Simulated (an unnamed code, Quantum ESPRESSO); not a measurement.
# YSc in the Bh ordering: electron–phonon coupling with Quantum ESPRESSO, part 2 of 4

Each step names its level of theory.

So far. Step 2 (Tight relaxation): The largest force is now zero by symmetry and the largest stress component 0.0034 GPa. Step 3 (Ground state with pw.x): With these potentials, mesh and smearing the cell is at -0.0087 GPa. The relaxed cell has a = 3.449, c = 5.315 Å (conventional setting).

The structure was built from a prototype and need not be the compound's stable phase.

### Step 4. Second program, linear response: cold smearing of 0.2 eV

Level of this step: DFT PBEsol, scalar-relativistic, plane waves, GBRV ultrasoft pseudopotentials (Quantum ESPRESSO).

ph.x gives each mode's frequency and linewidth; λ of a mode follows from Gaussian double-delta sums over the k mesh, here at four widths.

The input, ph.in:

```
phonons and couplings
&inputph
   prefix = 'x'
   outdir = './tmp'
   tr2_ph = 1.0d-15
   fildyn = 'x.dyn'
   fildvscf = 'dvscf'
   ldisp = .true.
   nq1 = 2
   nq2 = 2
   nq3 = 2
   electron_phonon = 'simple'
   el_ph_ngauss = 0
   el_ph_sigma = 0.00734986
   el_ph_nsigma = 4
   alpha_mix(1) = 0.5
   amass(1) = 44.9559
   amass(2) = 88.9058
/
```

Started as:

```bash
$ OMP_NUM_THREADS=1 mpirun -n 4 ph.x -nk 4 -in ph.in > ph.x.log
```

What it wrote:

```text
[banner, memory and clock lines left out]
Program PHONON v.7.5

     ./tmp/x.save/

     IMPORTANT: XC functional enforced from input :
     Exchange-correlation= PBESOL
                           (   1   4  10   8   0   0   0)
     Any further DFT definition will be discarded
     Please, verify this is what you really want

     G-vector sticks info

     Check: negative core charge=   -0.000002
     Reading collected, re-writing distributed wavefunctions in ./tmp/

     Dynamical matrices for ( 2, 2, 2)  uniform grid of q-points
     (   4 q-points):
       N         xq(1)         xq(2)         xq(3)
       1   0.000000000   0.000000000   0.000000000
       2   0.000000000   0.000000000  -0.324526851
       3   0.000000483  -0.577350269   0.000000000
       4   0.000000483  -0.577350269  -0.324526851

     Number and degeneracy of irreps per q-point
       N         xq(1)         xq(2)         xq(3)   N irreps
Eigenvectors exchange needed    1    3
Eigenvectors exchange needed    3    4
       1   0.000000000   0.000000000   0.000000000       4
        2   2   1   1
       2   0.000000000   0.000000000  -0.324526851       4
        1   1   2   2
       3   0.000000483  -0.577350269   0.000000000       6
     No degeneracy
       4   0.000000483  -0.577350269  -0.324526851       6
     No degeneracy

     Saving dvscf to file. Distribute only q points, not irreducible representations.

     Calculation of q =    0.0000000   0.0000000   0.0000000

     phonons and couplings

     bravais-lattice index     =            0
     lattice parameter (alat)  =       6.5184  a.u.
     unit-cell volume          =     369.5582 (a.u.)^3
     number of atoms/cell      =            2
     number of atomic types    =            2
     kinetic-energy cut-off    =      45.0000  Ry
     charge density cut-off    =     360.0000  Ry
     convergence threshold     =      1.0E-15
     beta                      =       0.5000
     number of iterations used =            4
     Exchange-correlation= PBESOL
                           (   1   4  10   8   0   0   0)

     celldm(1)=    6.51845  celldm(2)=    0.00000  celldm(3)=    0.00000
     celldm(4)=    0.00000  celldm(5)=    0.00000  celldm(6)=    0.00000

     crystal axes: (cart. coord. in units of alat)
               a(1) = (  1.0000  0.0000  0.0000 )
               a(2) = ( -0.5000  0.8660  0.0000 )
               a(3) = (  0.0000  0.0000  1.5407 )

     reciprocal axes: (cart. coord. in units 2 pi/alat)
               b(1) = (  1.0000  0.5774 -0.0000 )
               b(2) = ( -0.0000  1.1547  0.0000 )
               b(3) = (  0.0000 -0.0000  0.6491 )

     Atoms inside the unit cell:

     Cartesian axes

     site n.  atom      mass           positions (alat units)
        1  Sc     44.9559   tau(    1) = (   -0.00000    0.57735    0.38518  )
        2  Y      88.9058   tau(    2) = (    0.50000    0.28868    1.15553  )

     Computing dynamical matrix for
                    q = (   0.0000000   0.0000000   0.0000000 )

      7 Sym.Ops. (with q -> -q+G )

     G cutoff =  387.4640  (  42649 G-vectors)     FFT grid: ( 40, 40, 64)
     G cutoff =  193.7320  (  15055 G-vectors)  smooth grid: ( 27, 27, 48)

     number of k points=    36  Marzari-Vanderbilt smearing, width (Ry)=  0.0147

     PseudoPot. # 1 for Sc read from file:
     ./pseudo/Sc.upf
     Pseudo is Ultrasoft + core correction, Zval = 11.0
     Using radial grid of  849 points,  6 beta functions with:
                l(1) =   0
                l(2) =   0
                l(3) =   1
                l(4) =   1
                l(5) =   2
                l(6) =   2
     Q(r) pseudized with  6 coefficients,  rinner =    1.200   1.200   1.200
                                                       1.200   1.200

     PseudoPot. # 2 for Y  read from file:
     ./pseudo/Y.upf
     Pseudo is Ultrasoft + core correction, Zval = 11.0
     Using radial grid of  885 points,  6 beta functions with:
                l(1) =   0
                l(2) =   0
                l(3) =   1
                l(4) =   1
                l(5) =   2
                l(6) =   2
     Q(r) pseudized with  8 coefficients,  rinner =    1.200   1.200   1.200
                                                       1.200   1.200

     Mode symmetry, C_3h (-6)   point group:

     Atomic displacements:
     There are    4 irreducible representations

     Representation     1      2 modes -  To be done

     Representation     2      2 modes -  To be done

     Representation     3      1 modes -  To be done

     Representation     4      1 modes -  To be done

     Alpha used in Ewald sum =   2.8000

     Representation #   1 modes #   1   2

     Self-consistent Calculation

     Pert. #  1: Fermi energy shift (Ry) =     1.4456E-19    -1.5673E-38
     Pert. #  2: Fermi energy shift (Ry) =    -3.6140E-20     4.7020E-38

      thresh= 1.000E-02 alpha_mix =  0.500 |ddv_scf|^2 =  5.824E-07

     Pert. #  1: Fermi energy shift (Ry) =    -2.8912E-19     0.0000E+00
     Pert. #  2: Fermi energy shift (Ry) =     3.6140E-19     0.0000E+00

      thresh= 7.632E-05 alpha_mix =  0.500 |ddv_scf|^2 =  1.914E-08

     Pert. #  1: Fermi energy shift (Ry) =    -4.3368E-19    -6.1224E-41
     Pert. #  2: Fermi energy shift (Ry) =     7.2280E-20     1.5306E-41

      thresh= 1.383E-05 alpha_mix =  0.500 |ddv_scf|^2 =  1.581E-09

     Pert. #  1: Fermi energy shift (Ry) =    -1.4456E-19     0.0000E+00
     Pert. #  2: Fermi energy shift (Ry) =     7.9508E-19     0.0000E+00

      thresh= 3.976E-06 alpha_mix =  0.500 |ddv_scf|^2 =  5.403E-12

     Pert. #  1: Fermi energy shift (Ry) =    -8.6736E-19    -4.7831E-43
     Pert. #  2: Fermi energy shift (Ry) =     6.5052E-19     1.4349E-42

      thresh= 2.324E-07 alpha_mix =  0.500 |ddv_scf|^2 =  5.850E-13

     Pert. #  1: Fermi energy shift (Ry) =    -1.4456E-19    -2.3915E-43
     Pert. #  2: Fermi energy shift (Ry) =     2.1684E-19     7.1746E-43

      thresh= 7.648E-08 alpha_mix =  0.500 |ddv_scf|^2 =  4.166E-15

     Pert. #  1: Fermi energy shift (Ry) =    -4.3368E-19    -2.3915E-43
     Pert. #  2: Fermi energy shift (Ry) =     2.1684E-19     7.1746E-43

      thresh= 6.455E-09 alpha_mix =  0.500 |ddv_scf|^2 =  6.008E-16

     End of self-consistent calculation

     Convergence has been achieved

     Representation #   2 modes #   3   4

     Self-consistent Calculation

     Pert. #  1: Fermi energy shift (Ry) =    -2.8912E-19    -7.0530E-38
     Pert. #  2: Fermi energy shift (Ry) =     1.4456E-19    -3.9183E-38

      thresh= 1.000E-02 alpha_mix =  0.500 |ddv_scf|^2 =  1.479E-06

[...]
thresh= 1.216E-04 alpha_mix =  0.500 |ddv_scf|^2 =  1.011E-08

[...]
Q(r) pseudized with  8 coefficients,  rinner =    1.200   1.200   1.200
                                                       1.200   1.200

     atomic species   valence    mass     pseudopotential
     Sc               11.00    44.95590     Sc( 1.00)
     Y                11.00    88.90580     Y ( 1.00)

      6 Sym. Ops. (no inversion) found

   Cartesian axes

     site n.     atom                  positions (alat units)
         1        Sc     tau(   1) = (  -0.0000005   0.5773503   0.3851761  )
         2        Y      tau(   2) = (   0.4999998   0.2886756   1.1555284  )

     number of k points=   204  Marzari-Vanderbilt smearing, width (Ry)=  0.0147

     Number of k-points >= 100: set verbosity='high' to print them.

     Dense  grid:    42649 G-vectors     FFT dimensions: (  40,  40,  64)

     Smooth grid:    15055 G-vectors     FFT dimensions: (  27,  27,  48)

     Check: negative core charge=   -0.000002

     The potential is recalculated from file :
     ./tmp/_ph0/x.q_4/x.save/charge-density

     Starting wfcs are   26 atomic wfcs

     Band Structure Calculation
     Davidson diagonalization with overlap

     ethr =  4.55E-11,  avg # of iterations = 15.6

     End of band structure calculation

     Number of k-points >= 100: set verbosity='high' to print the bands.

     the Fermi energy is     9.8636 ev

     Writing config to output data dir ./tmp/_ph0/x.q_4/x.save/ :
     XML data file

     phonons and couplings

     bravais-lattice index     =            0
     lattice parameter (alat)  =       6.5184  a.u.
     unit-cell volume          =     369.5582 (a.u.)^3
     number of atoms/cell      =            2
     number of atomic types    =            2
     kinetic-energy cut-off    =      45.0000  Ry
     charge density cut-off    =     360.0000  Ry
     convergence threshold     =      1.0E-15
     beta                      =       0.5000
     number of iterations used =            4
     Exchange-correlation= PBESOL
                           (   1   4  10   8   0   0   0)

     celldm(1)=    6.51845  celldm(2)=    0.00000  celldm(3)=    0.00000
     celldm(4)=    0.00000  celldm(5)=    0.00000  celldm(6)=    0.00000

     crystal axes: (cart. coord. in units of alat)
               a(1) = (  1.0000  0.0000  0.0000 )
               a(2) = ( -0.5000  0.8660  0.0000 )
               a(3) = (  0.0000  0.0000  1.5407 )

     reciprocal axes: (cart. coord. in units 2 pi/alat)
               b(1) = (  1.0000  0.5774 -0.0000 )
               b(2) = ( -0.0000  1.1547  0.0000 )
               b(3) = (  0.0000 -0.0000  0.6491 )

     Atoms inside the unit cell:

     Cartesian axes

     site n.  atom      mass           positions (alat units)
        1  Sc     44.9559   tau(    1) = (   -0.00000    0.57735    0.38518  )
        2  Y      88.9058   tau(    2) = (    0.50000    0.28868    1.15553  )

     Computing dynamical matrix for
                    q = (   0.0000005  -0.5773503  -0.3245269 )

      3 Sym.Ops. (with q -> -q+G )

     G cutoff =  387.4640  (  42649 G-vectors)     FFT grid: ( 40, 40, 64)
     G cutoff =  193.7320  (  15055 G-vectors)  smooth grid: ( 27, 27, 48)

     number of k points=   204  Marzari-Vanderbilt smearing, width (Ry)=  0.0147

     PseudoPot. # 1 for Sc read from file:
     ./pseudo/Sc.upf
     Pseudo is Ultrasoft + core correction, Zval = 11.0
     Using radial grid of  849 points,  6 beta functions with:
[...]
l(5) =   2
                l(6) =   2
     Q(r) pseudized with  6 coefficients,  rinner =    1.200   1.200   1.200
                                                       1.200   1.200

     PseudoPot. # 2 for Y  read from file:
     ./pseudo/Y.upf
     Pseudo is Ultrasoft + core correction, Zval = 11.0
     Using radial grid of  885 points,  6 beta functions with:
                l(1) =   0
                l(2) =   0
                l(3) =   1
                l(4) =   1
                l(5) =   2
                l(6) =   2
     Q(r) pseudized with  8 coefficients,  rinner =    1.200   1.200   1.200
                                                       1.200   1.200

     Atomic displacements:
     There are    6 irreducible representations

     Representation     1      1 modes -  To be done

     Representation     2      1 modes -  To be done

     Representation     3      1 modes -  To be done

     Representation     4      1 modes -  To be done

     Representation     5      1 modes -  To be done

     Representation     6      1 modes -  To be done

     Alpha used in Ewald sum =   2.8000

     Representation #   1 mode #   1

     Self-consistent Calculation

[...]
End of self-consistent calculation

     Convergence has been achieved

     Representation #   2 mode #   2

     Self-consistent Calculation

[...]
End of self-consistent calculation

     Convergence has been achieved

     Representation #   3 mode #   3

     Self-consistent Calculation

[...]
End of self-consistent calculation

     Convergence has been achieved

     Representation #   4 mode #   4

     Self-consistent Calculation

[...]
End of self-consistent calculation

     Convergence has been achieved

     Representation #   5 mode #   5

     Self-consistent Calculation

[...]
End of self-consistent calculation

     Convergence has been achieved

     Representation #   6 mode #   6

     Self-consistent Calculation

[...]
thresh= 1.700E-05 alpha_mix =  0.500 |ddv_scf|^2 =  2.311E-09

      thresh= 4.808E-06 alpha_mix =  0.500 |ddv_scf|^2 =  3.343E-11

      thresh= 5.782E-07 alpha_mix =  0.500 |ddv_scf|^2 =  5.797E-13

      thresh= 7.614E-08 alpha_mix =  0.500 |ddv_scf|^2 =  8.799E-14

      thresh= 2.966E-08 alpha_mix =  0.500 |ddv_scf|^2 =  3.389E-14

      thresh= 1.841E-08 alpha_mix =  0.500 |ddv_scf|^2 =  4.606E-15

      thresh= 6.787E-09 alpha_mix =  0.500 |ddv_scf|^2 =  1.233E-15

      thresh= 3.512E-09 alpha_mix =  0.500 |ddv_scf|^2 =  4.358E-17

     End of self-consistent calculation

     Convergence has been achieved

     Number of q in the star =    3
     List of q in the star:
          1   0.000000483  -0.577350269  -0.324526851
          2  -0.500000242   0.288674716  -0.324526851
          3   0.499999758   0.288675553  -0.324526851

     Diagonalizing the dynamical matrix

     q = (    0.000000483  -0.577350269  -0.324526851 )

 **************************************************************************
     freq (    1) =       2.431824 [THz] =      81.116910 [cm-1]
     freq (    2) =       3.223802 [THz] =     107.534467 [cm-1]
     freq (    3) =       3.922604 [THz] =     130.843979 [cm-1]
     freq (    4) =       4.254587 [THz] =     141.917759 [cm-1]
     freq (    5) =       4.539510 [THz] =     151.421762 [cm-1]
     freq (    6) =       5.418716 [THz] =     180.748926 [cm-1]
 **************************************************************************

     Gaussian Broadening:   0.007 Ry, ngauss=   0
     DOS = 24.786305 states/spin/Ry/Unit Cell at Ef=  9.864368 eV
     double delta at Ef =992.373952
[...]
Gaussian Broadening:   0.015 Ry, ngauss=   0
     DOS = 24.849316 states/spin/Ry/Unit Cell at Ef=  9.853342 eV
     double delta at Ef =**********
[...]
Gaussian Broadening:   0.022 Ry, ngauss=   0
     DOS = 23.655833 states/spin/Ry/Unit Cell at Ef=  9.845561 eV
     double delta at Ef =**********
[...]
lambda(    5)=  0.1241   gamma=   57.76 GHz
     lambda(    6)=  0.0617   gamma=   40.92 GHz

     Gaussian Broadening:   0.029 Ry, ngauss=   0
     DOS = 22.594681 states/spin/Ry/Unit Cell at Ef=  9.844215 eV
     double delta at Ef =991.784827
     lambda(    1)=  0.2008   gamma=   25.62 GHz
     lambda(    2)=  0.0928   gamma=   20.82 GHz
     lambda(    3)=  0.1038   gamma=   34.45 GHz
     lambda(    4)=  0.0519   gamma=   20.28 GHz
     lambda(    5)=  0.1236   gamma=   54.95 GHz
     lambda(    6)=  0.0640   gamma=   40.54 GHz
```

Numbers from this step:

| Property | Result |
| --- | --- |
| highest frequency, solved or plainly interpolated | 197.5 cm⁻¹ |
| omega log against width | 14.58, 14.74, 14.71, 14.72 meV, at widths 0.1 to 0.4 eV |

As ph.x prints them, no sum rule imposed; at the zone centre the sum is no linewidth. Double-delta sums:

```tsv
q1	q2	q3	star	mode	omega (meV)	lambda_q, sigma 0.1 eV	lambda_q, sigma 0.2 eV	lambda_q, sigma 0.3 eV	lambda_q, sigma 0.4 eV	half width at sigma 0.2 (meV)
0	0	0	1	1	-0.3946	0	0	0	0	4.14e-5
0	0	0	1	2	0.8042	0	0	0	0	4.14e-5
0	0	0	1	3	0.8042	0	0	0	0	4.14e-5
0	0	0	1	4	14.52	0.4126	0.2018	0.1399	0.1126	0.2443
0	0	0	1	5	14.52	0.4126	0.2018	0.1399	0.1126	0.2443
0	0	0	1	6	24.48	0.0572	0.0532	0.0549	0.0555	0.1828
0	0	0.5	1	1	8.368	0.0132	0.0246	0.0413	0.052	0.009884
0	0	0.5	1	2	8.368	0.0132	0.0246	0.0413	0.052	0.009884
0	0	0.5	1	3	11.42	0.1116	0.0646	0.0627	0.0624	0.0483
0	0	0.5	1	4	11.42	0.1116	0.0646	0.0627	0.0624	0.0483
0	0	0.5	1	5	14.02	0.1925	0.1107	0.0823	0.072	0.1249
0	0	0.5	1	6	20.23	0.1219	0.0774	0.0574	0.0524	0.1819
0	0.5	0	3	1	11.27	0.0402	0.0802	0.096	0.1017	0.05844
0	0.5	0	3	2	12.69	0.0603	0.0991	0.1028	0.1	0.09156
0	0.5	0	3	3	18.91	0.1013	0.1092	0.1113	0.1127	0.2241
0	0.5	0	3	4	21.3	0.0265	0.0469	0.0539	0.0582	0.122
0	0.5	0	3	5	21.79	0.012	0.0239	0.0257	0.026	0.06514
0	0.5	0	3	6	23.28	0.0064	0.0229	0.0323	0.0377	0.07134
0	0.5	0.5	3	1	10.06	0.1736	0.2042	0.206	0.2008	0.1185
0	0.5	0.5	3	2	13.33	0.0669	0.0718	0.0867	0.0928	0.07324
0	0.5	0.5	3	3	16.22	0.0506	0.0889	0.102	0.1038	0.1343
0	0.5	0.5	3	4	17.6	0.0669	0.063	0.0573	0.0519	0.1119
0	0.5	0.5	3	5	18.77	0.0884	0.1222	0.1241	0.1236	0.2472
0	0.5	0.5	3	6	22.41	0.0388	0.0533	0.0617	0.064	0.1536
```

Mean over the q mesh without its centre; few wavevectors enter, so none of the widths can be taken as converged. Table of coupling constant λ, lambda by Gaussian width:

```tsv
Gaussian width (eV)	coupling constant λ, lambda
0.100	0.394
0.200	0.475
0.300	0.504
0.400	0.510
```

λ runs from 0.394 at 0.1 eV to 0.510 at 0.4 eV.

(Continued in part 3 of 4.)

[Logs are printed without paths, hosts, clocks, repeated set-up lines and the standing remarks that a program may print on its own settings, such as how far it seeks lower states.]

[Hosts, paths, dates, database ids (printed as entryN), source tags and the programs' standing remarks are cut or masked in the printed files.]
